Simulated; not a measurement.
# TiSe2 monolayer (1T) under uniaxial strain along the armchair direction, normal to a, with the width clamped

Wanted: the shifts of the zone-centre modes of TiSe2 monolayer (1T) with strain.

Main program and level: unnamed code; DFT PBEsol, scalar-relativistic, plane waves, PAW; PAW set soft_1.

**1. The structure**

The cell holds 3 atoms: 1 Ti and 2 Se. Its edges and angles: a = 3.500 Å, b = 3.500 Å, c = 29.927 Å, α = 90.0°, β = 90.0°, γ = 120.0°. Vacuum lies along c. The height across the vacuum is the one that the program set for its solve, not the one typed.

**2. Bringing the structure to rest**

The cell and atoms are relaxed, since residual forces and stress would shift the frequencies. The program lengthens the typed cell of 20.0 Å along the normal to 29.9 Å, as its cut-off of the electrostatics needs, and moves no atom.

Input file input.yaml:

```yaml
crystal:
  lattice:
    - [3.5, 0.0, 0.0]
    - [-1.75, 3.03109, 0.0]
    - [0.0, 0.0, 20.0]
  atoms:
    - { symbol: Ti, position: [0.0, 0.0, 0.5] }
    - { symbol: Se, position: [0.333333, 0.666667, 0.57659] }
    - { symbol: Se, position: [0.666667, 0.333333, 0.42341] }
  periodic: [true, true, false]
kpoints:
  mp_grid: { grid: [15, 15, 1] }
hamiltonian:
  xc: pbesol
  pseudopotentials: { kind: paw, paw: { folder: soft_1 }, xc_functional: pbe }
scf:
  occupations: { method: gaussian, width: 0.1 }
output:
  forces: true
  stress: true
  eigenvalues: true
relax:
  adjacent_minimum: "off"
  f_tol: 0.005
  max_steps: 80
  cell: { stress_2d_tol: 0.02 }
```

Launch:

```bash
dft run input.yaml --threads 4 --pin off --max-ram 16384MiB --backend cpu --events-out ev --progress --plain --runs-dir out
```

Numbers of over 12 decimals in the logs are rounded to 6 here.

Output:

```text
Warning: crystal.periodic: the lattice vector that does not repeat stood 0.000° off the slab's normal, 20.000 Å along it as the deck builds it. The run solves the slab on a vector along the normal, 29.927 Å long, with every atom where it was (on the deck's vector they left 16.94 Å outside them, and the widest stretch free of ions among them is 1.53 Å). A fractional position that the run reports is one of the run's ce [...]
Warning: the atoms were moved onto the symmetric positions of the space group found under crystal.symmetry.tolerance 1.0e-5 (fractional; no operation is sought that the atoms, as they stand in a round, miss by more than twice it, and no atom is moved by as much as it), and the run uses the moved positions. Before a round's move an operation carried an atom to 3.50e-6 Å from where it should land, the largest such dist [...]
crystal.periodic: the lattice vector that does not repeat stood 0.000° off the slab's normal, 20.000 Å along it as the deck builds it. The run solves the slab on a vector along the normal, 29.927 Å long, with every atom where it was (on the deck's vector they left 16.94 Å outside them, and the widest stretch free of ions among them is 1.53 Å). A fractional position that the run reports is one of the run's cell, which [...]
Engine: dft, aarch64-unknown-linux-gnu
Pseudopotentials: kind: paw
Pseudopotential: Ti, paw, valence charge 12, recommended cutoff 420 eV (normal), soft_1/Ti.paw
Pseudopotential: Se, paw, valence charge 16, recommended cutoff 420 eV (normal), soft_1/Se.paw
Functional definition: PBEsol
  exchange = pbesol_x
  correlation = pbesol_c
Crystal: 3 atoms, lattice volume = 317.492 Å³
Basis set: ecut = 420 eV, 6179 PW (Γ), exchange–correlation on 48×48×432 points (8 copies of the dense FFT grid, shifted against one another)
Bands: 27, of which v1, the nominal top of the filled ones, is band 22 counted from 1 (21 counted from 0)
Symmetry: 12 space group operations
Space group: P-3m1 (ITA 164), of the structure as read, at distance tolerance 6.8e-5 Å
k-points: 27 of 225
Non-local potential: Ti, projectors of the file, l = 0: 3, l = 1: 2, l = 2: 3, l = 3: 1
Non-local potential: Se, projectors of the file, l = 0: 2, l = 1: 2, l = 2: 3, l = 3: 1
PAW form: soft (Blöchl's): semilocal exchange-correlation on the pseudo side does not see the compensation charge
PAW frozen core: Ti, regenerated for the run's functional, and the local potential with it (the file was generated under x = pbe(κ = 0.804, μ = 0.219515), c = pbe(β = 0.066725))
PAW frozen core: Se, regenerated for the run's functional, and the local potential with it (the file was generated under x = pbe(κ = 0.804, μ = 0.219515), c = pbe(β = 0.066725))
PAW one-centre angular grid: Ti, 590 points (default); XC on 64 Gauss nodes
PAW one-centre angular grid: Se, 590 points (default); XC on 64 Gauss nodes
Initial density: superposition of atomic densities (neutral atoms: chi_scale 0, normalization atom)
Initial wavefunctions: pseudopotential atomic-orbital guess
Functional: x = pbesol(κ = 0.804, μ = 0.123457), c = pbesol(β = 0.046)
SCF iter   1: F=—  HF=-13326.245733 eV  |F-HF|=—  |Δ(HF+E_count)|=         —  Δρ=2.31e-2  dr2=2.08e0  ethr=3.10e-3  ⟨swp⟩=12.3  Hψ=4410  notcnv=0
preconditioner: auto → LDOS  [insulator: Δε(μ)=0.215 eV  Ē_g=7.693 eV  σ=0.100 eV  W_gap=0.74  n_scr=18 (ndim 8)  ℏωp=8.3 eV  f_vac=0.766  D(μ)=0.39/eV (n_scr^D=4)  ε∞_Penn≈2.2  β→1.0]
SCF iter   2: F=—  HF=-13326.990190 eV  |F-HF|=—  |Δ(HF+E_count)|=   7.44e-1  Δρ=4.10e-2  dr2=6.94e0  ethr=3.10e-3  ⟨swp⟩=4.5  Hψ=2041  notcnv=0  defer=19  recentre
SCF iter   3: F=—  HF=-13325.745546 eV  |F-HF|=—  |Δ(HF+E_count)|=    1.24e0  Δρ=1.05e-2  dr2=5.11e-1  ethr=3.10e-3  ⟨swp⟩=4.0  Hψ=1825  notcnv=0  defer=19
SCF iter   4: F=—  HF=-13325.677227 eV  |F-HF|=—  |Δ(HF+E_count)|=   6.83e-2  Δρ=2.62e-3  dr2=2.36e-2  ethr=1.16e-3  ⟨swp⟩=3.0  Hψ=1288  notcnv=0  defer=18
SCF iter   5: F=—  HF=-13325.669978 eV  |F-HF|=—  |Δ(HF+E_count)|=   7.25e-3  Δρ=2.95e-4  dr2=1.26e-4  ethr=5.37e-5  ⟨swp⟩=3.0  Hψ=1249  notcnv=0  defer=18
SCF iter   6: F=—  HF=-13325.670002 eV  |F-HF|=—  |Δ(HF+E_count)|=   2.40e-5  Δρ=3.77e-5  dr2=1.09e-5  ethr=2.86e-7  ⟨swp⟩=4.0  Hψ=1666  notcnv=0  defer=18
SCF iter   7: F=—  HF=-13325.670049 eV  |F-HF|=—  |Δ(HF+E_count)|=   4.70e-5  Δρ=1.21e-5  dr2=6.51e-7  ethr=2.48e-8  ⟨swp⟩=3.0  Hψ=1433  notcnv=0  defer=18
iter 8 did not close the SCF: its close was put off until two iterations running show no level that it waits for move by more than its bar (scf_convergence_deferred on its scf_iter line)
SCF iter   8: F=-13325.670050 eV  HF=-13325.670050 eV  |F-HF|=4.09e-8  |Δ(HF+E_count)|=   5.00e-7  Δρ=2.81e-6  dr2=3.25e-8  ethr=2.27e-10  ⟨swp⟩=15.4  Hψ=4444  notcnv=0
iter 9 did not close the SCF: its close was put off until two iterations running show no level that it waits for move by more than its bar (scf_convergence_deferred on its scf_iter line)
SCF iter   9: F=-13325.670050 eV  HF=-13325.670050 eV  |F-HF|=9.30e-9  |Δ(HF+E_count)|=   5.92e-8  Δρ=4.45e-7  dr2=6.44e-10  ethr=7.39e-11  ⟨swp⟩=3.0  Hψ=2864  notcnv=0
SCF iter  10: F=-13325.670050 eV  HF=-13325.670050 eV  |F-HF|=8.55e-10  |Δ(HF+E_count)|=   8.72e-9  Δρ=7.41e-8  dr2=2.34e-11  ethr=1.46e-12  ⟨swp⟩=2.2  Hψ=1887  notcnv=0
SCF 1 converged in 10 iterations: F = -13325.670050 eV  dr2 = 2.34e-11
  greatest PAW one-centre occupation: 1.000 electrons in one spin orbital (limit 2), on the Se atom at site 2 (counted from 0), in its partial waves of l = 2
relax step   1: F+E_penalty+E_count = -13325.67005005 eV  Δ(F+E_penalty+E_count) = +0.000e0 eV  max|allowed force component| = 5.214e-2 eV/Å  Δτ_max = 0.0000 Å  P = -0.640 N/m  Ω = 317.492 Å³  fix = [c, alpha, beta]  reactions: c -0.000 N/m  (10 SCF iters, dr2 threshold 1.00e-7 eV, accepted)
Crystal: 3 atoms, lattice volume = 311.989 Å³
Basis set: ecut = 420 eV, 6071 PW (Γ), exchange–correlation on 48×48×432 points (8 copies of the dense FFT grid, shifted against one another)
Initial density: handed on by an earlier stage of this run
Initial wavefunctions: those handed on with the density
iter 1 solved again at ethr=4.19e-6 eV; its pass at ethr=3.10e-3 eV (dr2=1.84e-3 eV) is discarded
SCF iter   1: F=—  HF=-13325.675085 eV  |F-HF|=—  |Δ(HF+E_count)|=         —  Δρ=6.61e-4  dr2=2.01e-3  ethr=4.19e-6  ⟨swp⟩=3.0  Hψ=4697  notcnv=0
preconditioner: auto → LDOS  [metal: Δε(μ)=0.103 eV  Ē_g=7.194 eV  σ=0.100 eV  W_gap=0.47  n_scr=18 (ndim 8)  ℏωp=8.4 eV  f_vac=0.771  D(μ)=0.85/eV (n_scr^D=6)  β→1.0]
[...]
SCF iter   6: F=-13325.674791 eV  HF=-13325.674791 eV  |F-HF|=4.25e-8  |Δ(HF+E_count)|=   1.69e-7  Δρ=1.79e-6  dr2=1.24e-8  ethr=6.82e-10  ⟨swp⟩=5.7  Hψ=2666  notcnv=0
SCF 2 converged in 6 iterations: F = -13325.674791 eV  dr2 = 1.24e-8
relax step   2: F+E_penalty+E_count = -13325.67479059 eV  Δ(F+E_penalty+E_count) = -4.741e-3 eV  max|allowed force component| = 8.228e-2 eV/Å  Δτ_max = 0.0257 Å  P = -0.281 N/m  Ω = 311.989 Å³  energy of the carried Pulay correction = +1.541e-4 eV  fix = [c, alpha, beta]  reactions: c -0.000 N/m  (6 SCF iters, dr2 threshold 3.00e-7 eV, accepted)
Crystal: 3 atoms, lattice volume = 311.474 Å³
iter 1 solved again at ethr=1.70e-6 eV; its pass at ethr=3.10e-3 eV (dr2=7.47e-4 eV) is discarded
SCF iter   1: F=—  HF=-13325.675513 eV  |F-HF|=—  |Δ(HF+E_count)|=         —  Δρ=2.85e-4  dr2=7.42e-4  ethr=1.70e-6  ⟨swp⟩=2.3  Hψ=3672  notcnv=0
preconditioner: auto → LDOS  [metal: Δε(μ)=0.102 eV  Ē_g=7.215 eV  σ=0.100 eV  W_gap=0.46  n_scr=18 (ndim 8)  ℏωp=8.4 eV  f_vac=0.772  D(μ)=0.84/eV (n_scr^D=6)  β→1.0]
SCF iter   2: F=—  HF=-13325.675651 eV  |F-HF|=—  |Δ(HF+E_count)|=   1.38e-4  Δρ=4.78e-4  dr2=2.14e-3  ethr=1.69e-6  ⟨swp⟩=3.0  Hψ=1028  notcnv=0  recentre
SCF iter   3: F=—  HF=-13325.675428 eV  |F-HF|=—  |Δ(HF+E_count)|=   2.23e-4  Δρ=3.57e-5  dr2=1.04e-5  ethr=1.69e-6  ⟨swp⟩=2.5  Hψ=952  notcnv=0
SCF iter   4: F=—  HF=-13325.675475 eV  |F-HF|=—  |Δ(HF+E_count)|=   4.74e-5  Δρ=7.87e-6  dr2=4.43e-7  ethr=2.37e-8  ⟨swp⟩=3.1  Hψ=1187  notcnv=0
iter 5 did not close the SCF: its close was put off until two iterations running show no level that it waits for move by more than its bar (scf_convergence_deferred on its scf_iter line)
SCF iter   5: F=-13325.675475 eV  HF=-13325.675475 eV  |F-HF|=7.28e-8  |Δ(HF+E_count)|=   3.81e-9  Δρ=3.75e-6  dr2=5.03e-8  ethr=6.82e-10  ⟨swp⟩=11.2  Hψ=4198  notcnv=0
SCF iter   6: F=-13325.675475 eV  HF=-13325.675475 eV  |F-HF|=1.55e-8  |Δ(HF+E_count)|=   7.69e-8  Δρ=1.08e-6  dr2=5.89e-9  ethr=1.14e-10  ⟨swp⟩=2.9  Hψ=2651  notcnv=0
SCF 3 converged in 6 iterations: F = -13325.675475 eV  dr2 = 5.89e-9
relax step   3: F+E_penalty+E_count = -13325.67547530 eV  Δ(F+E_penalty+E_count) = -6.847e-4 eV  max|allowed force component| = 1.150e-2 eV/Å  Δτ_max = 0.0052 Å  P = -0.052 N/m  Ω = 311.474 Å³  energy of the carried Pulay correction = +1.687e-4 eV  fix = [c, alpha, beta]  reactions: c -0.000 N/m  (6 SCF iters, dr2 threshold 3.00e-7 eV, accepted)
[...]
relax step   4: F+E_penalty+E_count = -13325.67549813 eV  Δ(F+E_penalty+E_count) = -2.283e-5 eV  max|allowed force component| = 1.191e-4 eV/Å  Δτ_max = 0.0006 Å  P = +0.001 N/m  Ω = 311.273 Å³  energy of the carried Pulay correction = +1.743e-4 eV  fix = [c, alpha, beta]  reactions: c +0.000 N/m  (5 SCF iters, dr2 threshold 8.27e-9 eV, accepted)
Initial wavefunctions: pseudopotential atomic-orbital guess (no wavefunctions were taken with the density)
iter 1 solved again at ethr=1.60e-6 eV; its pass at ethr=3.10e-3 eV (dr2=7.04e-4 eV) is discarded
SCF iter   1: F=—  HF=-13325.675274 eV  |F-HF|=—  |Δ(HF+E_count)|=         —  Δρ=9.00e-6  dr2=8.57e-8  ethr=1.60e-6  ⟨swp⟩=5.0  Hψ=6321  notcnv=0
eigensolver tolerance schedule: the retry pair's looser diagonalisation over-reported the residual by 8219.29 of it (diagonalisation noise at an unbounded share of the residual, at the tolerance the schedule requests for it); recorded, not acted on — ethr = c·dr2/N_el stays at c = 1.0e-1
preconditioner: auto → LDOS  [metal: Δε(μ)=0.103 eV  Ē_g=7.227 eV  σ=0.100 eV  W_gap=0.46  n_scr=18 (ndim 8)  ℏωp=8.4 eV  f_vac=0.772  D(μ)=0.84/eV (n_scr^D=6)  β→1.0]
SCF iter   2: F=—  HF=-13325.675322 eV  |F-HF|=—  |Δ(HF+E_count)|=   4.79e-5  Δρ=8.14e-6  dr2=2.52e-7  ethr=1.95e-10  ⟨swp⟩=5.0  Hψ=2380  notcnv=0
SCF iter   3: F=—  HF=-13325.675321 eV  |F-HF|=—  |Δ(HF+E_count)|=   9.27e-8  Δρ=2.08e-6  dr2=1.68e-8  ethr=1.95e-10  ⟨swp⟩=3.0  Hψ=1441  notcnv=0
SCF iter   4: F=—  HF=-13325.675321 eV  |F-HF|=—  |Δ(HF+E_count)|=   1.45e-8  Δρ=4.09e-7  dr2=7.38e-10  ethr=3.81e-11  ⟨swp⟩=4.0  Hψ=1592  notcnv=0
SCF iter   5: F=—  HF=-13325.675321 eV  |F-HF|=—  |Δ(HF+E_count)|=   1.61e-9  Δρ=1.75e-7  dr2=2.65e-10  ethr=1.68e-12  ⟨swp⟩=3.0  Hψ=1519  notcnv=0
SCF iter   6: F=—  HF=-13325.675321 eV  |F-HF|=—  |Δ(HF+E_count)|=  5.53e-10  Δρ=4.44e-8  dr2=9.15e-12  ethr=1.00e-12  ⟨swp⟩=2.0  Hψ=896  notcnv=0
SCF iter   7: F=-13325.675321 eV  HF=-13325.675321 eV  |F-HF|=3.27e-11  |Δ(HF+E_count)|=  4.37e-11  Δρ=1.04e-8  dr2=6.02e-13  ethr=1.00e-12  ⟨swp⟩=11.1  Hψ=4163  notcnv=0
SCF 5 converged in 7 iterations: F = -13325.675321 eV  dr2 = 6.02e-13
relax step   5: F+E_penalty+E_count = -13325.67532149 eV  Δ(F+E_penalty+E_count) = +1.766e-4 eV  max|allowed force component| = 1.980e-4 eV/Å  Δτ_max = 0.0000 Å  P = +0.002 N/m  Ω = 311.273 Å³  fix = [c, alpha, beta]  reactions: c +0.000 N/m  stress off target by 2.06e-3 N/m on what of the cell is left free  SCF on the basis re-selected at this cell (its energy is not comparable with the rows above)  (7 SCF iters)
basis re-selected at this cell: Δ(F+E_penalty+E_count) = +1.766e-4 eV, ΔP = +0.001 N/m vs the last step (what re-selecting the basis moved, of the pressure what is left beyond the Pulay correction that the steps carried, after the strain that the cell walked since its last selection, with what the two solves' SCF thresholds leave and, on support functions, any second-order correction that the steps lacked; it is no m [...]
SCF converged after 7 iterations
Free energy (F): -13325.675321 eV
Harris-Foulkes:  -13325.675321 eV  (|F-HF|=3.27e-11)
Internal energy: -13325.671133 eV  (E = F + TS)
E sigma→0 (E₀):  -13325.673227 eV
Entropy (-TS):   -0.004188 eV (-1.396 meV/atom)
Fermi energy:    -5.335398 eV
--- Per-component energies (eV) ---
  E_band       = -1578.092636
  E_kinetic    = 501.822096
  E_local      = -104840.518004  (includes V_loc(G=0)·N_el)
  E_nonlocal   = -644.623448
  E_hartree    = 52140.924153
  E_xc         = -284.920885
  E_vxc        = -326.279910  (∫ρ·V_xc dr)
  E_paw        = -5188.893223  (= ΣΔE_a)
  E_vpaw       = -550.341007  (= ΣTr[D̂ρ^β])
  E_aug_tail   = -0.000789  (compensation charges beyond the density's cutoff)
  E_ewald      = 44988.382678
  E_core_change = 2.156288  (= ΣΔE_core)
  E_smearing   = -0.004188  (= −TS)
  E_closure    = -0.000000  (closes the sum)
  Σ components = -13325.675321   (vs F -13325.675321, Δ=0.00e0)
--- Forces (eV/Å), atoms counted from 1 ---
  atom   1  Ti     0.00000000     0.00000000     0.00000000
  atom   2  Se     0.00000000    -0.00000000     0.00019805
  atom   3  Se     0.00000000     0.00000000    -0.00019805
  max |Σ_I F_I| component: 4.63e-18 eV/Å
--- 2D stress c σ (N/m, compression-positive) ---
        0.002063       0.000000      -0.000000
        0.000000       0.002063      -0.000000
       -0.000000      -0.000000       0.000000
  P = ½ c Tr σ = 0.0021 N/m
--- Band table (eV; the first three rows and the last of 27) ---
  k-point 0: bands = [... 18 lower, -7.4377, -6.8557, -4.7918, -4.7918, -4.6580, -4.6580, -4.5224, -1.5968, ... 1 higher]
  k-point 1: bands = [... 18 lower, -7.4236, -6.6353, -5.4065, -5.1775, -4.6676, -4.3005, -4.2193, -1.8907, ... 1 higher]
  k-point 2: bands = [... 18 lower, -7.3906, -6.4348, -6.3068, -5.5959, -4.7484, -3.9740, -3.9716, -2.3904, ... 1 higher]
  k-point 26: bands = [... 18 lower, -9.4020, -8.1136, -7.6407, -7.6407, -4.0358, -3.7716, -3.7716, -2.2153, ... 1 higher]
--- Relaxed structure (4 steps of the walk, 4 accepted, 1 SCFs on fresh bases) ---
  F+E_penalty+E_count = -13325.67532149 eV   max|allowed force component| = 1.980e-4 eV/Å   (the final SCF, on the basis selected at the relaxed cell)
  cell:  # Å, volume = 311.2734 Å³
    - [3.465554, 0, 0]
    - [-1.732777, 3.001257, 0]
    - [0, 0, 29.927200]
  atoms:
    - { symbol: Ti, position: [0, 0, 0.334144] }
    - { symbol: Se, position: [0.333333, 0.666667, 0.385993] }
    - { symbol: Se, position: [0.666667, 0.333333, 0.282295] }
```

The job ended after 36 s (4 threads of Arm Neoverse N1, shared host; peak memory 0.75 GiB; 2.3 min of CPU time).

The steps of the relaxation:

| step | energy less that of the first step (eV) | largest force component (eV/Å) | volume (Å³) |
| --- | --- | --- | --- |
| 1 | 0.0000 | 0.0521 | 317.49 |
| 2 | -0.0047 | 0.0823 | 311.99 |
| 3 | -0.0054 | 0.0115 | 311.47 |
| 4 | -0.0054 | 0.0001 | 311.27 |
| 5* | -0.0053 | 0.0002 | 311.27 |

Relaxation steps marked * repeat the geometry before them on a plane-wave basis chosen anew for their cell, so energy and pressure can jump there.

Forces are held to the 12 operations that the run works with; a distortion that breaks them can't arise in this run.

| cell as run | before | after | change |
| --- | --- | --- | --- |
| a (Å) | 3.500 | 3.466 | -1.0 % |
| b (Å) | 3.500 | 3.466 | -1.0 % |

The atoms that moved most (Å, along periodic axes as changes of fractional coordinates times the final cell, across vacuum about the mean position):

| atom | dx | dy | dz | length |
| --- | --- | --- | --- | --- |
| Se3 | 0.000 | 0.000 | -0.020 | 0.020 |
| Se2 | 0.000 | 0.000 | 0.020 | 0.020 |

Final coordinates:

```cif
data_structure
_symmetry_space_group_name_H-M 'P 1'
_symmetry_Int_Tables_number 1
_cell_length_a 3.4656
_cell_length_b 3.4656
_cell_length_c 29.9272
_cell_angle_alpha 90.000
_cell_angle_beta 90.000
_cell_angle_gamma 120.000
_cell_volume 311.27
loop_
_atom_site_label
_atom_site_type_symbol
_atom_site_fract_x
_atom_site_fract_y
_atom_site_fract_z
_atom_site_occupancy
Ti1 Ti 0.00000 0.00000 0.33414 1
Se2 Se 0.33333 0.66667 0.38599 1
Se3 Se 0.66667 0.33333 0.28230 1
```

Numbers from this step:

```
gap on the k-mesh : 0 eV
area per atom     : 3.467 Å²
```

The relaxation ends with a largest force component of 2.0e-4 eV/Å.

[end of part 1 of 3]

[Logs are printed without paths, hosts, clocks, repeated set-up lines and the standing remarks that a program may print on its own settings, such as how far it seeks lower states.]

[Hosts, paths, dates, database ids (printed as entryN), source tags and the programs' standing remarks are cut or masked in the printed files.]
